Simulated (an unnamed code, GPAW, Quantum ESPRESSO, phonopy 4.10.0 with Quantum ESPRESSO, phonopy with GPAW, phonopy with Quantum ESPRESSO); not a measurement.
# Rb3HSe (Pm-3m): modes at Γ in several programs

Aim: the zone-centre modes of Rb3HSe (Pm-3m) from the forces on displaced atoms, in more than one program.

Method: DFT PBE, scalar-relativistic, plane waves, JTH PAW pseudopotentials (first level), in Quantum ESPRESSO 7.5.

The structure was built from a prototype and need not be the compound's stable phase.

### Step 1. Starting point

It takes space group Pm-3m (No. 221, cubic). The conventional cell has a = 6.650 Å, b = 6.650 Å, c = 6.650 Å, α = 90.00°, β = 90.00°, γ = 90.00°. Nearest to H lie 12 Rb at 4.70 Å. Nearest to Se lie 6 Rb at 3.33 Å. Rb has 2 Se at 3.33 Å nearest. Farther neighbours and most contacts between anions are not listed.

### Step 2. A probe with smearing

A cheap run with smearing and empty bands tells whether the crystal has a gap, which sets the smearing width and the k meshes later on.

This step: DFT PBE, scalar-relativistic, plane waves, PAW; PAW set soft_1 (unnamed code).

input.yaml reads:

```yaml
crystal:
  lattice:
    - [6.65, 0.0, 0.0]
    - [0.0, 6.65, 0.0]
    - [0.0, 0.0, 6.65]
  atoms:
    - { symbol: H, position: [0.0, 0.0, 0.0] }
    - { symbol: Se, position: [0.5, 0.5, 0.5] }
    - { symbol: Rb, position: [0.5, 0.5, 0.0] }
    - { symbol: Rb, position: [0.5, 0.0, 0.5] }
    - { symbol: Rb, position: [0.0, 0.5, 0.5] }
kpoints:
  mp_grid: { grid: [4, 4, 4] }
hamiltonian:
  xc: pbe
  pseudopotentials: { kind: paw, paw: { folder: soft_1 } }
scf:
  occupations: { method: gaussian, width: 0.1 }
output:
  forces: true
  stress: true
  eigenvalues: true
```

Started as:

```
$ dft run input.yaml --threads 4 --pin off --max-ram 9216MiB --backend cpu --events-out ev --progress --plain --runs-dir out
```

Numbers of over 12 decimals in the logs are rounded to 6 here.

What it wrote:

```text
Engine: dft, aarch64-unknown-linux-gnu
Pseudopotentials: kind: paw
Pseudopotential: H, paw, valence charge 1, recommended cutoff 420 eV (normal), soft_1/H.paw
Pseudopotential: Se, paw, valence charge 16, recommended cutoff 420 eV (normal), soft_1/Se.paw
Pseudopotential: Rb, paw, valence charge 9, recommended cutoff 420 eV (normal), soft_1/Rb.paw
Functional definition: PBE
  parameter kappa = 0.804
  parameter beta = 0.066725
  exchange = pbe_x(kappa = kappa, mu = beta*pi^2/3)
  correlation = pbe_c(beta = beta)
Crystal: 5 atoms, lattice volume = 294.080 Å³
Basis set: ecut = 420 eV, 5743 PW (Γ), exchange–correlation on 90×90×90 points (8 copies of the dense FFT grid, shifted against one another)
Bands: 27, of which v1, the nominal top of the filled ones, is band 22 counted from 1 (21 counted from 0)
Symmetry: 48 space group operations
Space group: Pm-3m (ITA 221), of the structure as read, at distance tolerance 6.7e-5 Å
[...]
Σ components = -15289.197015   (vs F -15289.197015, Δ=0.00e0)
--- Forces (eV/Å), atoms counted from 1 ---
  atom   1  H     -0.00000000     0.00000000    -0.00000000
  atom   2  Se     0.00000000    -0.00000000    -0.00000000
  atom   3  Rb    -0.00000000    -0.00000000    -0.00000000
  atom   4  Rb    -0.00000000     0.00000000    -0.00000000
  atom   5  Rb     0.00000000    -0.00000000    -0.00000000
  max |Σ_I F_I| component: 4.73e-30 eV/Å
--- Stress (GPa, compression-positive) ---
       -0.375947       0.000000       0.000000
        0.000000      -0.375947       0.000000
        0.000000       0.000000      -0.375947
  P = ⅓ Tr σ = -0.3759 GPa (-3.759 kbar)
--- Band table (eV; the first three rows and the last of 10) ---
  k-point 0: bands = [... 18 lower, 0.4838, 0.5548, 0.5548, 0.5548, 2.9537, 4.1022, 4.1022, 4.7809]
  k-point 1: bands = [... 18 lower, 0.1227, 0.5265, 0.5265, 0.6951, 2.8513, 3.9645, 4.3932, 4.7137]
  k-point 2: bands = [... 18 lower, -0.1710, 0.4991, 0.4991, 0.8340, 2.6203, 4.0396, 4.6607, 4.6607]
  k-point 9: bands = [... 18 lower, -0.2201, -0.2201, -0.2201, 0.8761, 4.1303, 4.1303, 4.1303, 4.7075]
[key lines of the parts left out:]
SCF converged after 10 iterations
Free energy (F): -15289.197015 eV
Fermi energy:    1.746621 eV
```

Elapsed: 1.2 s, on 4 threads of Arm Neoverse V2, shared host; peak memory 0.55 GiB; 4.5 s of CPU time.

Worked out from the results:

| Item | Value |
| --- | --- |
| pressure | -0.3759 GPa |
| gap on the k-mesh | 1.744 eV |
| volume per atom | 58.82 Å³ |

A gap of 1.7 eV opens on this mesh, so the crystal is taken as an insulator; the start stands at -0.38 GPa.

### Step 3. Relaxing the cell, Quantum ESPRESSO PBE

A level has its own equilibrium cell, which is sought here; levels that aren't relaxed below take the first one's cell. Plane waves with JTH PAW potentials: the basis doesn't move with the atoms and converges with the cutoff.

This step: DFT PBE, scalar-relativistic, plane waves, JTH PAW pseudopotentials (Quantum ESPRESSO 7.5).

relax.py reads:

```python
import os
import numpy as np
from ase.io import read, write
from ase.calculators.espresso import Espresso, EspressoProfile
from ase.constraints import FixSymmetry
from ase.optimize import BFGS
from ase.filters import FrechetCellFilter

def calculator(label):
    return Espresso(profile=EspressoProfile(command='mpirun -n 4 pw.x -nk 4', pseudo_dir=os.path.abspath('pseudo')), directory=label,
                    pseudopotentials={'H': 'H.upf', 'Se': 'Se.upf', 'Rb': 'Rb.upf'}, kpts=(4, 4, 4),
                    input_data=dict(ecutwfc=54.0, ecutrho=270.0, occupations='smearing', smearing='gaussian', degauss=0.002, conv_thr=1e-10,
                                    mixing_beta=0.7, electron_maxstep=200, tprnfor=True, tstress=True, disk_io='none'))

atoms = read('POSCAR')
atoms.set_constraint(FixSymmetry(atoms, symprec=1e-3))
atoms.calc = calculator('relax')
opt = BFGS(FrechetCellFilter(atoms), trajectory='relax.traj')
if not opt.run(fmax=0.002, steps=80):
    raise RuntimeError('relaxation not converged')
print('cell', atoms.cell.cellpar().round(4), 'volume per atom', round(atoms.get_volume() / len(atoms), 4))
```

POSCAR reads:

```
H  Se Rb
 1.0000000000000000
     6.6500000000000004    0.0000000000000000    0.0000000000000000
     0.0000000000000000    6.6500000000000004    0.0000000000000000
     0.0000000000000000    0.0000000000000000    6.6500000000000004
 H   Se  Rb 
   1   1   3
Direct
  0.0000000000000000  0.0000000000000000  0.0000000000000000
  0.5000000000000000  0.5000000000000000  0.5000000000000000
  0.5000000000000000  0.5000000000000000  0.0000000000000000
  0.5000000000000000  0.0000000000000000  0.5000000000000000
  0.0000000000000000  0.5000000000000000  0.5000000000000000
```

Started as:

```
$ python relax.py
```

What it wrote:

```text
[clock times left out]
Step          Energy          fmax
BFGS:    0   -12386.715121        0.096448
BFGS:    1   -12386.715852        0.093994
BFGS:    2   -12386.726277        0.003189
BFGS:    3   -12386.726280        0.000209
cell [ 6.5759  6.5759  6.5759 90.     90.     90.    ] volume per atom 56.8722
```

Step by step:

```
step  energy less that of the first step (eV)  volume (Å³)
   1                                   0.0000       294.08
   2                                  -0.0007       293.84
   3                                  -0.0112       284.68
   4                                  -0.0112       284.36
```

| conventional cell, symmetrised | before | after | change |
| --- | --- | --- | --- |
| a (Å) | 6.650 | 6.576 | -1.1 % |
| b (Å) | 6.650 | 6.576 | -1.1 % |
| c (Å) | 6.650 | 6.576 | -1.1 % |
| volume (Å³/atom) | 58.82 | 56.87 | -3.3 % |

Final coordinates:

```xyz
5
Lattice="6.5759 0.0000 0.0000 0.0000 6.5759 0.0000 0.0000 0.0000 6.5759" Properties=species:S:1:pos:R:3 pbc="T T T"
H     0.0000    0.0000    0.0000
Se    3.2880    3.2880    3.2880
Rb    3.2880    3.2880    0.0000
Rb    3.2880    0.0000    3.2880
Rb    0.0000    3.2880    3.2880
```

Worked out from the results:

* volume per atom: 56.87 Å³

The cutoff is raised for this step, since the stress converges more slowly than the forces and a low one would shrink the cell.

### Step 4. Forces on displaced atoms, Quantum ESPRESSO PBE (own cell)

At the zone centre all cells move alike, so single atoms of the unit cell are moved, by 0.02 Å along the few directions that symmetry leaves unlike.

forces.py reads:

```python
import os
import numpy as np
from ase.io import read, write
from ase.calculators.espresso import Espresso, EspressoProfile
from glob import glob

def calculator(label):
    return Espresso(profile=EspressoProfile(command='mpirun -n 4 pw.x -nk 4', pseudo_dir=os.path.abspath('pseudo')), directory=label,
                    pseudopotentials={'H': 'H.upf', 'Se': 'Se.upf', 'Rb': 'Rb.upf'}, kpts=(4, 4, 4),
                    input_data=dict(ecutwfc=40.0, ecutrho=200.0, occupations='smearing', smearing='gaussian', degauss=0.002, conv_thr=1e-10,
                                    mixing_beta=0.7, electron_maxstep=200, tprnfor=True, tstress=False, disk_io='none'))

forces = []
for name in sorted(glob('POSCAR-*')):
    atoms = read(name, format='vasp')
    atoms.calc = calculator(name.replace('POSCAR', 'disp'))
    forces.append(atoms.get_forces())
    print(name, 'energy', round(atoms.get_potential_energy(), 6), 'eV  largest force', round(float(abs(forces[-1]).max()), 5), 'eV/A', flush=True)
np.save('forces.npy', np.array(forces))
```

POSCAR reads:

```
H  Se Rb
 1.0000000000000000
     6.5759236999999970    0.0000000000000000    0.0000000000000000
     0.0000000000000000    6.5759236999999970    0.0000000000000000
     0.0000000000000000    0.0000000000000000    6.5759236999999970
 H   Se  Rb 
   1   1   3
Direct
  0.0000000000000000  0.0000000000000000  0.0000000000000000
  0.4999999999999999  0.4999999999999999  0.4999999999999999
  0.4999999999999999  0.4999999999999999  0.0000000000000000
  0.4999999999999999  0.0000000000000000  0.4999999999999999
  0.0000000000000000  0.4999999999999999  0.4999999999999999
```

displace.py reads:

```python
import phonopy
from phonopy.interface.calculator import read_crystal_structure, write_supercells_with_displacements

cell, info = read_crystal_structure('POSCAR', interface_mode='vasp')
ph = phonopy.Phonopy(cell, supercell_matrix=[1, 1, 1], primitive_matrix='P')
ph.generate_displacements(distance=0.02)
write_supercells_with_displacements('vasp', ph.supercell, ph.supercells_with_displacements)
ph.save('phonopy_disp.yaml')
print(len(ph.supercells_with_displacements), 'displaced supercells of', len(ph.supercell), 'atoms')
```

Started as:

```
$ python displace.py
$ python forces.py
```

What it wrote:

```text
POSCAR-001 energy -12386.731267 eV  largest force 0.00541 eV/A
POSCAR-002 energy -12386.73069 eV  largest force 0.05446 eV/A
POSCAR-003 energy -12386.730908 eV  largest force 0.0452 eV/A
```

The largest force components lie between 0.0054 and 0.054 eV/Å. The forces are taken at 40 Ry, well under the cutoff of the relaxation, so they carry a larger basis error.

### Step 5. Force constants by phonopy, Quantum ESPRESSO PBE (own cell)

Forces over shifts give the constants, symmetry fills in the rest, and the drift of the forces is removed so that the acoustic modes vanish at Γ.

phonons.py reads:

```python
import numpy as np
import phonopy

ph = phonopy.load('phonopy_disp.yaml', produce_fc=False, is_nac=False)
f = np.load('forces.npy')
ph.forces = f - f.mean(axis=1, keepdims=True)
ph.produce_force_constants()
ph.symmetrize_force_constants()
ph.run_qpoints([[0, 0, 0]])
print('THz', np.round(ph.qpoints.frequencies[0], 3))
ph.set_irreps([0, 0, 0], degeneracy_tolerance=0.05)
ph.show_irreps()
```

Started as:

```
$ python phonons.py
```

What it wrote:

```text
THz [-6.624 -6.624 -6.624 -0.324 -0.324 -0.324 -0.     0.     0.     2.217
  2.217  2.217  4.013  4.013  4.013]

-------------------------------
  Irreducible representations
-------------------------------
q-point: [0. 0. 0.]
Point group: m-3m
Point group at q-point: m-3m

Original rotation matrices:

     1         2         3         4         5         6
 --------  --------  --------  --------  --------  --------
  1  0  0  -1  0  0   0 -1  0   0  1  0  -1  0  0   1  0  0
  0  1  0   0 -1  0   1  0  0  -1  0  0   0 -1  0   0  1  0
  0  0  1   0  0 -1   0  0  1   0  0 -1   0  0  1   0  0 -1

     7         8         9        10        11        12
 --------  --------  --------  --------  --------  --------
  0  1  0   0 -1  0   1  0  0  -1  0  0   0 -1  0   0  1  0
 -1  0  0   1  0  0   0 -1  0   0  1  0  -1  0  0   1  0  0
  0  0  1   0  0 -1   0  0 -1   0  0  1   0  0 -1   0  0  1

    13        14        15        16        17        18
 --------  --------  --------  --------  --------  --------
 -1  0  0   1  0  0   0  1  0   0 -1  0   0  0  1   0  0 -1
  0  1  0   0 -1  0   1  0  0  -1  0  0   1  0  0  -1  0  0
  0  0 -1   0  0  1   0  0 -1   0  0  1   0  1  0   0 -1  0

    19        20        21        22        23        24
 --------  --------  --------  --------  --------  --------
  0  0  1   0  0 -1   0  0  1   0  0 -1   0  0  1   0  0 -1
  0 -1  0   0  1  0  -1  0  0   1  0  0   0  1  0   0 -1  0
  1  0  0  -1  0  0   0 -1  0   0  1  0  -1  0  0   1  0  0

    25        26        27        28        29        30
 --------  --------  --------  --------  --------  --------
  0  0 -1   0  0  1   0  0 -1   0  0  1   0  0 -1   0  0  1
  1  0  0  -1  0  0   0 -1  0   0  1  0  -1  0  0   1  0  0
  0 -1  0   0  1  0  -1  0  0   1  0  0   0  1  0   0 -1  0

    31        32        33        34        35        36
 --------  --------  --------  --------  --------  --------
  0  0 -1   0  0  1   0  1  0   0 -1  0   1  0  0  -1  0  0
[...]
37        38        39        40        41        42
 --------  --------  --------  --------  --------  --------
[...]
43        44        45        46        47        48
 --------  --------  --------  --------  --------  --------
[...]
Transformation matrix:

 1.000  0.000  0.000
 0.000  1.000  0.000
 0.000  0.000  1.000

Rotation matrices after transformation matrix:

     E         i        C4        S4       C4^2       sgh
 --------  --------  --------  --------  --------  --------
[...]
C4        S4       C4^2       sgh       C2        sgd
 --------  --------  --------  --------  --------  --------
[...]
C4^2       sgh       C2        sgd       C3        S6
 --------  --------  --------  --------  --------  --------
[...]
C2        sgd       C3        S6        C4        S4
 --------  --------  --------  --------  --------  --------
[...]
C3        S6        C2        sgd       C3        S6
 --------  --------  --------  --------  --------  --------
[...]
C4        S4        C3        S6        C4        S4
 --------  --------  --------  --------  --------  --------
[...]
0  1  0   0 -1  0   0  0  1   0  0 -1   0  0  1   0  0 -1
  1  0  0  -1  0  0   1  0  0  -1  0  0   0 -1  0   0  1  0

    C3        S6        C2        sgd       C3        S6
 --------  --------  --------  --------  --------  --------
  0 -1  0   0  1  0  -1  0  0   1  0  0   0 -1  0   0  1  0
  0  0  1   0  0 -1   0  0  1   0  0 -1   0  0 -1   0  0  1
 -1  0  0   1  0  0   0  1  0   0 -1  0   1  0  0  -1  0  0

    C2        sgd       C3        S6        C4        S4
 --------  --------  --------  --------  --------  --------
 -1  0  0   1  0  0   0  1  0   0 -1  0   1  0  0  -1  0  0
  0  0 -1   0  0  1   0  0 -1   0  0  1   0  0 -1   0  0  1
  0 -1  0   0  1  0  -1  0  0   1  0  0   0  1  0   0 -1  0

Character table:

  1 (  -6.624): T1u
    ( 3,   0.0) ( 3, 180.0) ( 1,   0.0) ( 1, 180.0) ( 1, 180.0) ( 1,   0.0)
    ( 1,   0.0) ( 1, 180.0) ( 1, 180.0) ( 1,   0.0) ( 1, 180.0) ( 1,   0.0)
    ( 1, 180.0) ( 1,   0.0) ( 1, 180.0) ( 1,   0.0) ( 0,   0.0) ( 0,   0.0)
    ( 1, 180.0) ( 1,   0.0) ( 0,   0.0) ( 0,   0.0) ( 1,   0.0) ( 1, 180.0)
    ( 0,   0.0) ( 0,   0.0) ( 1, 180.0) ( 1,   0.0) ( 0,   0.0) ( 0,   0.0)
    ( 1,   0.0) ( 1, 180.0) ( 0,   0.0) ( 0,   0.0) ( 1,   0.0) ( 1, 180.0)
    ( 0,   0.0) ( 0,   0.0) ( 1, 180.0) ( 1,   0.0) ( 0,   0.0) ( 0,   0.0)
    ( 1, 180.0) ( 1,   0.0) ( 0,   0.0) ( 0,   0.0) ( 1,   0.0) ( 1, 180.0)

  4 (  -0.324): T2u
    ( 3,   0.0) ( 3, 180.0) ( 1, 180.0) ( 1,   0.0) ( 1, 180.0) ( 1,   0.0)
    ( 1, 180.0) ( 1,   0.0) ( 1, 180.0) ( 1,   0.0) ( 1,   0.0) ( 1, 180.0)
    ( 1, 180.0) ( 1,   0.0) ( 1,   0.0) ( 1, 180.0) ( 0,   0.0) ( 0,   0.0)
    ( 1,   0.0) ( 1, 180.0) ( 0,   0.0) ( 0,   0.0) ( 1, 180.0) ( 1,   0.0)
    ( 0,   0.0) ( 0,   0.0) ( 1,   0.0) ( 1, 180.0) ( 0,   0.0) ( 0,   0.0)
    ( 1, 180.0) ( 1,   0.0) ( 0,   0.0) ( 0,   0.0) ( 1, 180.0) ( 1,   0.0)
    ( 0,   0.0) ( 0,   0.0) ( 1,   0.0) ( 1, 180.0) ( 0,   0.0) ( 0,   0.0)
    ( 1,   0.0) ( 1, 180.0) ( 0,   0.0) ( 0,   0.0) ( 1, 180.0) ( 1,   0.0)

  7 (  -0.000): T1u
[...]
10 (   2.217): T1u
[...]
13 (   4.013): T1u
    ( 3,   0.0) ( 3, 180.0) ( 1,   0.0) ( 1, 180.0) ( 1, 180.0) ( 1,   0.0)
    ( 1,   0.0) ( 1, 180.0) ( 1, 180.0) ( 1,   0.0) ( 1, 180.0) ( 1,   0.0)
    ( 1, 180.0) ( 1,   0.0) ( 1, 180.0) ( 1,   0.0) ( 0,   0.0) ( 0,   0.0)
    ( 1, 180.0) ( 1,   0.0) ( 0,   0.0) ( 0,   0.0) ( 1,   0.0) ( 1, 180.0)
    ( 0,   0.0) ( 0,   0.0) ( 1, 180.0) ( 1,   0.0) ( 0,   0.0) ( 0,   0.0)
    ( 1,   0.0) ( 1, 180.0) ( 0,   0.0) ( 0,   0.0) ( 1,   0.0) ( 1, 180.0)
    ( 0,   0.0) ( 0,   0.0) ( 1, 180.0) ( 1,   0.0) ( 0,   0.0) ( 0,   0.0)
    ( 1, 180.0) ( 1,   0.0) ( 0,   0.0) ( 0,   0.0) ( 1,   0.0) ( 1, 180.0)
```

Worked out from the results:

- highest optical zone-centre mode (no LO-TO term): 133.8 cm⁻¹
- lowest optical zone-centre mode: -221.0 cm⁻¹

No LO-TO term; unit eigenvectors of the mass-weighted matrix. Modes at Γ, with each element's share of the kinetic energy (negative means imaginary):

| mode | frequency (cm⁻¹) | symmetry | H % | Se % | Rb % |
| --- | --- | --- | --- | --- | --- |
| 1 | -221.0 | T1u | 94 | 1 | 5 |
| 2 | -221.0 | T1u | 94 | 1 | 5 |
| 3 | -221.0 | T1u | 94 | 1 | 5 |
| 4 | -10.8 | T2u | 0 | 0 | 100 |
| 5 | -10.8 | T2u | 0 | 0 | 100 |
| 6 | -10.8 | T2u | 0 | 0 | 100 |
| 7 | 0.0 | T1u | 0 | 23 | 76 |
| 8 | 0.0 | T1u | 0 | 23 | 76 |
| 9 | 0.0 | T1u | 0 | 23 | 76 |
| 10 | 73.9 | T1u | 6 | 27 | 67 |
| 11 | 73.9 | T1u | 6 | 27 | 67 |
| 12 | 73.9 | T1u | 6 | 27 | 67 |
| 13 | 133.8 | T1u | 0 | 48 | 52 |
| 14 | 133.8 | T1u | 0 | 48 | 52 |
| 15 | 133.8 | T1u | 0 | 48 | 52 |

Displacements in mode 3 (-221.0 cm⁻¹), the largest set to 1:
```
H1   0.00  1.00  0.00
Se2  0.00  0.01  0.00
Rb3  0.00 -0.02  0.00
Rb4  0.00  0.01  0.00
Rb5  0.00 -0.02  0.00
```

Displacements in mode 14 (133.8 cm⁻¹), the largest set to 1:
```
H1   0.02  0.14  0.18
Se2 -0.13 -0.80 -1.00
Rb3  0.00 -0.03  1.00
Rb4  0.00  0.80 -0.04
Rb5  0.13 -0.03 -0.04
```

The lowest optical mode at Γ is imaginary, 221i cm⁻¹.

### Step 6. Relaxing the cell, GPAW PBE

A level has its own equilibrium cell, which is sought here; levels that aren't relaxed below take the first one's cell. Plane waves don't move with the atoms and converge with the cutoff; the PAW setups add fixed atomic parts.

This step: DFT PBE, scalar-relativistic, plane waves, GPAW PAW setups (GPAW 26.7.0).

relax.py reads:

```python
import os
import numpy as np
from ase.io import read, write
from gpaw import GPAW, PW, FermiDirac
from ase.constraints import FixSymmetry
from ase.optimize import BFGS
from ase.filters import FrechetCellFilter

def calculator(label):
    return GPAW(mode=PW(850), xc='PBE', kpts={'size': (4, 4, 4), 'gamma': True}, occupations=FermiDirac(0.01),
                convergence={'forces': 1e-4, 'density': 1e-7}, maxiter=200, txt=label + '.txt')

atoms = read('POSCAR')
atoms.set_constraint(FixSymmetry(atoms, symprec=1e-3))
atoms.calc = calculator('relax')
opt = BFGS(FrechetCellFilter(atoms), trajectory='relax.traj')
if not opt.run(fmax=0.002, steps=80):
    raise RuntimeError('relaxation not converged')
print('cell', atoms.cell.cellpar().round(4), 'volume per atom', round(atoms.get_volume() / len(atoms), 4))
```

POSCAR is that of step 4.

Started as:

```
$ mpirun -n 4 gpaw python relax.py
```

What it wrote:

```text
[clock times left out]
Step          Energy          fmax
BFGS:    0      -11.751989        0.038288
BFGS:    1      -11.752051        0.037305
BFGS:    2      -11.753091        0.000368
cell [ 6.548  6.548  6.548 90.    90.    90.   ] volume per atom 56.1505
cell [ 6.548  6.548  6.548 90.    90.    90.   ] volume per atom 56.1505
cell [ 6.548  6.548  6.548 90.    90.    90.   ] volume per atom 56.1505
cell [ 6.548  6.548  6.548 90.    90.    90.   ] volume per atom 56.1505
```

The steps of the relaxation:

```
step  energy less that of the first step (eV)  volume (Å³)
   1                                   0.0000       284.36
   2                                  -0.0001       284.27
   3                                  -0.0011       280.75
```

```
conventional cell, symmetrised  before  after  change
                         a (Å)   6.576  6.548  -0.4 %
                         b (Å)   6.576  6.548  -0.4 %
                         c (Å)   6.576  6.548  -0.4 %
              volume (Å³/atom)   56.87  56.15  -1.3 %
```

Final coordinates:

```
CELL_PARAMETERS angstrom
6.54799 0.00000 0.00000
0.00000 6.54799 0.00000
0.00000 0.00000 6.54799
ATOMIC_POSITIONS crystal
H 0.00000 0.00000 0.00000
Se 0.50000 0.50000 0.50000
Rb 0.50000 0.50000 0.00000
Rb 0.50000 0.00000 0.50000
Rb 0.00000 0.50000 0.50000
```

Numbers from this step:

| Quantity | Value |
| --- | --- |
| volume per atom | 56.15 Å³ |

Its volume is 1.3 % below that of the first level. The cutoff is raised for this step, since the stress converges more slowly than the forces and a low one would shrink the cell.

(Continued in part 2 of 2.)

[Host names and launcher messages were left out of these logs when they were recorded.]

[Logs are printed without paths, hosts, clocks, repeated set-up lines and the standing remarks that a program may print on its own settings, such as how far it seeks lower states.]

[Hosts, paths, dates, database ids (printed as entryN), source tags and the programs' standing remarks are cut or masked in the printed files.]
